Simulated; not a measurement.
# Simulated STM of 1T-HfO2 on Pt(111), part 3 of 3

What would an STM show on 1T-HfO2 on Pt(111) at several biases?

Plane-wave DFT, PBE-D3(BJ), built-in PAW (the session's first sound run).

So far. Step 2 (Relaxation): The work function of the upper face is 5.07 eV.

## Step 3: Band densities for the images (continued)

Level of this step: plane-wave DFT, PBE-D3(BJ), built-in PAW; Tersoff-Hamann images.

Band density in the ca plane at fractional y = 0.500, with atoms of Pt and O and Hf within 0.2 Å of it.

Ten steps, logarithmic in the rise over the least value, from '0' (0.00 Å⁻³) to '9' (0.77 Å⁻³), each cell a mean:
```
99731222101221147999874210000000000000000000
87523444212444225787753100000001100000000000
54224665424666422455432100000001100000000000
32135776435676521233221000000000000000000000
54224665324666422455432000000000000000000000
87522444213444225788753101100000000000000000
99731222101222147999974114322100000000000000
99740121001111148999974115432100000000000000
88632333112333136888863102211100000000000000
75324565323555324676542100000000000000000000
33235676424676422333321000000000000000000000
33225676424676422333322100000000000000000000
75323555323565324676543100000000000000000000
88631332112333137888864210000000000000000000
99740111001111148999974210000000000000000000
```
Columns run along c (16.0 Å, from fractional 0.30 to 0.84 of the cell), rows up along a (5.6 Å). Atoms in or near the plane, at fractional coordinates: Pt at (0.52, 0.00), Pt at (0.52, 0.50), O at (0.62, 0.50), Hf at (0.65, 0.17), O at (0.69, 0.83).

By hand: a state at energy E under a flat barrier decays with κ = 0.512 √(barrier in eV) Å⁻¹. For the window at +0.1 V the mean barrier is 5.07 − (+0.05) = 5.02 eV, so κ = 1.15 Å⁻¹ for states at the zone centre; the fit gives 1.31 Å⁻¹. It is larger, as for states with momentum along the surface, which decay faster.

Over the biases and setpoints the corrugation runs from 0.0077 to 0.29 Å.

## Step 4: Varying the input

A run with a changed input: it repeats the earlier run that gave the images with kpoints.mp_grid.grid from [12, 12, 1] to [3, 3, 1]; its output block differs too.

Contents of input.yaml:

```yaml
crystal:
  lattice:
    - [5.6118446165, 0.0, 0.0]
    - [-2.8059223083, 4.86, 0.0]
    - [0.0, 0.0, 29.3082300415]
  atoms:
    - { symbol: Pt, position: [0.0, 0.0, 0.2900209255] }
    - { symbol: Pt, position: [0.0, 0.5, 0.2900209255] }
    - { symbol: Pt, position: [0.5, 0.0, 0.2900209255] }
    - { symbol: Pt, position: [0.5, 0.5, 0.2900209255] }
    - { symbol: Pt, position: [0.3333333333, 0.1666666667, 0.3672420013] }
    - { symbol: Pt, position: [0.3333333333, 0.6666666667, 0.3672420013] }
    - { symbol: Pt, position: [0.8333333333, 0.1666666667, 0.3672420013] }
    - { symbol: Pt, position: [0.8333333333, 0.6666666667, 0.3672420013] }
    - { symbol: Pt, position: [0.1673442827, 0.3336856966, 0.4431556169] }
    - { symbol: Pt, position: [0.1666666667, 0.8333333333, 0.4430447386] }
    - { symbol: Pt, position: [0.6663143034, 0.3336585861, 0.4431556169] }
    - { symbol: Pt, position: [0.6663414139, 0.8326557173, 0.4431556169] }
    - { symbol: Pt, position: [-0.0005331313, -0.00058767, 0.5204145968] }
    - { symbol: Pt, position: [0.00058767, 0.5000545387, 0.5204145968] }
    - { symbol: Pt, position: [0.4999454613, 0.0005331313, 0.5204145968] }
    - { symbol: Pt, position: [0.5, 0.5, 0.5213402616] }
    - { symbol: O, position: [0.5, 0.5, 0.6187642473] }
    - { symbol: O, position: [0.8333333333, 0.1666666667, 0.619482002] }
    - { symbol: O, position: [0.1666666667, 0.8333333333, 0.6194635909] }
    - { symbol: Hf, position: [0.4999970996, 0.1663992132, 0.6519960263] }
    - { symbol: Hf, position: [0.8336007868, 0.8335978864, 0.6519960263] }
    - { symbol: Hf, position: [0.1664021136, 0.5000029004, 0.6519960263] }
    - { symbol: O, position: [0.4999898133, 0.8327408092, 0.6852706952] }
    - { symbol: O, position: [0.8327509959, 0.5000101867, 0.6852706952] }
    - { symbol: O, position: [0.1672591908, 0.1672490041, 0.6852706952] }
kpoints:
  mp_grid: { grid: [3, 3, 1] }
hamiltonian:
  xc: pbe
  dispersion: d3bj
scf:
  occupations: { method: fermi_dirac, width: 0.05 }
  convergence: { dr2_threshold: 1.0e-09 }
  n_extra_bands: 46
efield:
  axis: 3
  dipole_correction: true
  ramp_position: 0.97
  ramp_width: 0.06
output:
  band_densities: [{ e_range: [-0.5, 0] }, { e_range: [0, 0.5] }]
  write_potential: true
  write_density: true
  volumetric_format: npy
```

Started as:

```
> dft run input.yaml --threads 4 --pin off --max-ram 12288MiB --backend cpu --events-out ev --progress --plain --runs-dir out
```

Numbers of over 12 decimals in the logs are rounded to 6 here.

Output:

```text
[...]
Crystal: 25 atoms, lattice volume = 799.340 Å³
Basis set: ecut = 420 eV, 15673 PW (Γ)
Bands: 247, of which v1, the nominal top of the filled ones, is band 201 counted from 1 (200 counted from 0)
Symmetry: 3 space group operations
[...]
k-points: 3 of 9 (time reversal used)
[...]
SCF iter   1: F=—  HF=-250958.117917 eV  |F-HF|=—  |Δ(HF+E_count)|=         —  Δρ=8.60e-3  dr2=5.82e0  ethr=1.77e-3  p=0.013 e·Å  D=2.89e-3 V/Å  ΔV_dip=-0.08 eV  dr2_dipole=1.00e0  V_vac-E_F(+/−)=5.12/5.20 eV  ⟨swp⟩=7.0  Hψ=2739  notcnv=0  defer=73
[...]
SCF iter  16: F=-250957.978843 eV  HF=-250957.978843 eV  |F-HF|=2.33e-10  |Δ(HF+E_count)|=  9.60e-10  Δρ=2.16e-7  dr2=7.71e-10  ethr=1.00e-12  p=0.092 e·Å  D=2.08e-2 V/Å  ΔV_dip=-0.61 eV  dr2_dipole=7.03e-13  V_vac-E_F(+/−)=5.23/5.84 eV  ⟨swp⟩=15.3  Hψ=3128  notcnv=0
SCF 1 converged in 16 iterations: F = -250957.978843 eV  dr2 = 7.71e-10
[...]
SCF converged after 16 iterations
Free energy (F): -250957.978843 eV
[...]
Internal energy: -250957.758555 eV  (E = F + TS)
E sigma→0 (E₀):  -250957.868699 eV
Entropy (-TS):   -0.220288 eV (-8.812 meV/atom)
Fermi energy:    5.997527 eV
Dipole field:    D = 0.020813 V/Å  (p = 0.091940 e·Å, saw-weighted, corrected)
Work function:   Φ+ = 5.2270 eV   Φ− = 5.8370 eV
[...]
--- Band table (eV) ---
  k-point 0: bands = [... 197 lower, 6.2366, 6.2394, 6.6600, 6.6600, 6.6644, 6.6871, 6.6871, 6.6915, ... 42 higher]
  k-point 1: bands = [... 197 lower, 5.7634, 5.7981, 5.8672, 6.0546, 6.0659, 6.0876, 6.1847, 6.3249, ... 42 higher]
  k-point 2: bands = [... 197 lower, 5.5813, 5.6713, 5.6842, 5.6854, 5.7540, 5.7575, 5.7915, 5.8585, ... 42 higher]
--- Band densities, each state counted as filled ---
  window                                       electrons  max residual (eV)  cut levels
  e_range: [-0.5, 0]                           16.000000             2.4e-6           0
  e_range: [0, 0.5]                             9.111111             7.1e-6           0
```

The job ended after 23 s (4 threads of Intel Xeon Platinum 8488C (Sapphire Rapids), shared host; peak memory 2.8 GiB; 87 s of CPU time).

| quantity | this run | earlier run | difference |
| --- | --- | --- | --- |
| work function, upper face (eV) | 5.227 | 5.072 | 0.16 |
| work function, lower face (eV) | 5.837 | 5.668 | 0.17 |
| dipole along the normal (e·Å) | 0.09194 | 0.08982 | 0.0021 |
| decay constant at -0.5 V (Å⁻¹) | 1.170 | 1.220 | -0.050 |
| corrugation at -0.5 V, setpoint from 3 Å (Å) | 0.09820 | 0.1291 | -0.031 |
| decay constant at +0.5 V (Å⁻¹) | 1.287 | 1.130 | 0.16 |
| corrugation at +0.5 V, setpoint from 3 Å (Å) | 0.9133 | 0.06283 | 0.85 |

What moves beyond 0.01 in its unit (for the dipole 0.5 % and 5e-5 e·Å, for corrugations under 0.1 Å a tenth of their size): corrugation at +0.5 V, setpoint from 3 Å (+0.85 Å), work function, lower face (+0.169 eV), decay constant at +0.5 V (+0.156 Å⁻¹), work function, upper face (+0.155 eV) and decay constant at -0.5 V (-0.0499 Å⁻¹), among others.

The change shows in the results, which are not taken further.

## Step 5: A changed input

Another changed input: it repeats the earlier run that gave the images with kpoints.mp_grid.grid from [12, 12, 1] to [10, 10, 1] and scf.convergence.dr2_threshold from 1e-09 to 0.0001; its output block differs too.

Edit input.yaml of step 4 so:

```diff
@@ -32,3 +32,3 @@
 kpoints:
-  mp_grid: { grid: [3, 3, 1] }
+  mp_grid: { grid: [10, 10, 1] }
 hamiltonian:
@@ -38,3 +38,3 @@
   occupations: { method: fermi_dirac, width: 0.05 }
-  convergence: { dr2_threshold: 1.0e-09 }
+  convergence: { dr2_threshold: 0.0001 }
   n_extra_bands: 46
```

Output:

```text
[...]
Crystal: 25 atoms, lattice volume = 799.340 Å³
Basis set: ecut = 420 eV, 15673 PW (Γ)
Bands: 247, of which v1, the nominal top of the filled ones, is band 201 counted from 1 (200 counted from 0)
Symmetry: 3 space group operations
[...]
k-points: 18 of 100 (time reversal used)
[...]
SCF iter   1: F=—  HF=-250957.392928 eV  |F-HF|=—  |Δ(HF+E_count)|=         —  Δρ=7.42e-3  dr2=5.31e0  ethr=1.77e-3  p=0.013 e·Å  D=2.89e-3 V/Å  ΔV_dip=-0.08 eV  dr2_dipole=1.44e0  V_vac-E_F(+/−)=5.08/5.16 eV  ⟨swp⟩=7.1  Hψ=16537  notcnv=0  defer=451
[...]
SCF iter   9: F=-250957.338499 eV  HF=-250957.338510 eV  |F-HF|=1.04e-5  |Δ(HF+E_count)|=   4.36e-6  Δρ=3.84e-5  dr2=2.40e-5  ethr=2.49e-8  p=0.089 e·Å  D=2.02e-2 V/Å  ΔV_dip=-0.59 eV  dr2_dipole=5.03e-7  V_vac-E_F(+/−)=5.07/5.66 eV  ⟨swp⟩=14.1  Hψ=21608  notcnv=0
SCF 1 converged in 9 iterations: F = -250957.338499 eV  dr2 = 2.40e-5
[...]
SCF converged after 9 iterations
Free energy (F): -250957.338499 eV
[...]
Internal energy: -250957.078438 eV  (E = F + TS)
E sigma→0 (E₀):  -250957.208469 eV
Entropy (-TS):   -0.260061 eV (-10.402 meV/atom)
Fermi energy:    6.133718 eV
Dipole field:    D = 0.019769 V/Å  (p = 0.087329 e·Å, saw-weighted, corrected)
Work function:   Φ+ = 5.0761 eV   Φ− = 5.6555 eV
[...]
--- Band table (eV; the first three rows and the last of 18) ---
  k-point 0: bands = [... 197 lower, 6.3618, 6.3625, 6.6210, 6.6210, 6.6249, 6.6653, 6.6653, 6.6700, ... 42 higher]
  k-point 1: bands = [... 197 lower, 6.2984, 6.3875, 6.3911, 6.4023, 6.5101, 6.5158, 6.5180, 6.5459, ... 42 higher]
  k-point 2: bands = [... 197 lower, 6.1265, 6.1519, 6.1783, 6.1787, 6.2132, 6.3942, 6.4075, 6.4328, ... 42 higher]
  k-point 17: bands = [... 197 lower, 5.7754, 5.7831, 5.8206, 5.8814, 5.9001, 5.9099, 5.9283, 5.9650, ... 42 higher]
--- Band densities, each state counted as filled ---
  window                                       electrons  max residual (eV)  cut levels
  e_range: [-0.5, 0]                           14.220000             4.7e-4           0
  e_range: [0, 0.5]                            11.100000             2.4e-4           0
```

It took 1.9 min on 4 threads; peak memory 6 GiB; 7.5 min of CPU time.

| quantity | this run | earlier run | difference |
| --- | --- | --- | --- |
| work function, upper face (eV) | 5.076 | 5.072 | 0.0042 |
| work function, lower face (eV) | 5.655 | 5.668 | -0.012 |
| dipole along the normal (e·Å) | 0.08733 | 0.08982 | -0.0025 |
| decay constant at -0.5 V (Å⁻¹) | 1.208 | 1.220 | -0.012 |
| corrugation at -0.5 V, setpoint from 3 Å (Å) | 0.1359 | 0.1291 | 0.0068 |
| decay constant at +0.5 V (Å⁻¹) | 1.116 | 1.130 | -0.014 |
| corrugation at +0.5 V, setpoint from 3 Å (Å) | 0.05969 | 0.06283 | -0.0031 |

What moves beyond 0.01 in its unit (for the dipole 0.5 % and 5e-5 e·Å, for corrugations under 0.1 Å a tenth of their size): dipole along the normal (-0.0025 e·Å), decay constant at +0.5 V (-0.0142 Å⁻¹), work function, lower face (-0.0124 eV) and decay constant at -0.5 V (-0.0123 Å⁻¹).

The change shows in the results, which are not taken further.

## Step 6: Results

```yaml
work_function: 5.07 eV
filled_states_sample_bias_minus_0p1_v_setpoint_the_mean_density_at_3_a: corrugation 0.14 Å, highest over O
filled_states_sample_bias_minus_0p1_v_setpoint_the_mean_density_at_5_a: corrugation 0.014 Å, highest over O
filled_states_sample_bias_minus_0p5_v_setpoint_the_mean_density_at_3_a: corrugation 0.13 Å, highest over O
filled_states_sample_bias_minus_0p5_v_setpoint_the_mean_density_at_5_a: corrugation 0.018 Å, highest over O
filled_states_sample_bias_minus_1_v_setpoint_the_mean_density_at_3_a: corrugation 0.13 Å, highest over O
filled_states_sample_bias_minus_1_v_setpoint_the_mean_density_at_5_a: corrugation 0.016 Å, highest over O
empty_states_sample_bias_plus_0p1_v_setpoint_the_mean_density_at_3_a: corrugation 0.29 Å, highest over O
empty_states_sample_bias_plus_0p1_v_setpoint_the_mean_density_at_5_a: corrugation 0.061 Å, highest over O
empty_states_sample_bias_plus_0p5_v_setpoint_the_mean_density_at_3_a: corrugation 0.063 Å, highest over O
empty_states_sample_bias_plus_0p5_v_setpoint_the_mean_density_at_5_a: corrugation 0.0077 Å, too flat to name a site
empty_states_sample_bias_plus_1_v_setpoint_the_mean_density_at_3_a: corrugation 0.054 Å, highest over O
empty_states_sample_bias_plus_1_v_setpoint_the_mean_density_at_5_a: corrugation 0.012 Å, highest over O
```

In words: The bright spots lie over O in the filled states and over O in the empty states, with corrugations from 0.0077 to 0.29 Å. Between 3 and 5 Å the density falls as exp(−2κz) with κ from 1.08 to 1.31 Å⁻¹, so the current drops by a factor of 8.8 to 14 per ångström. Windows of 0.1 eV or less hold few states of the mesh, so their images are sensitive to sampling. The Tersoff-Hamann model takes an s-wave tip and leaves out forces between tip and sample. The metal is strained in the plane to fit the layer, and one registry was run. Spin-orbit coupling is left out, which matters for the bands of elements this heavy.

[Logs are printed without paths, hosts, clocks, repeated set-up lines and the standing remarks that a program may print on its own settings, such as how far it seeks lower states.]

[Hosts, paths, dates, database ids (printed as entryN), source tags and the programs' standing remarks are cut or masked in the printed files.]
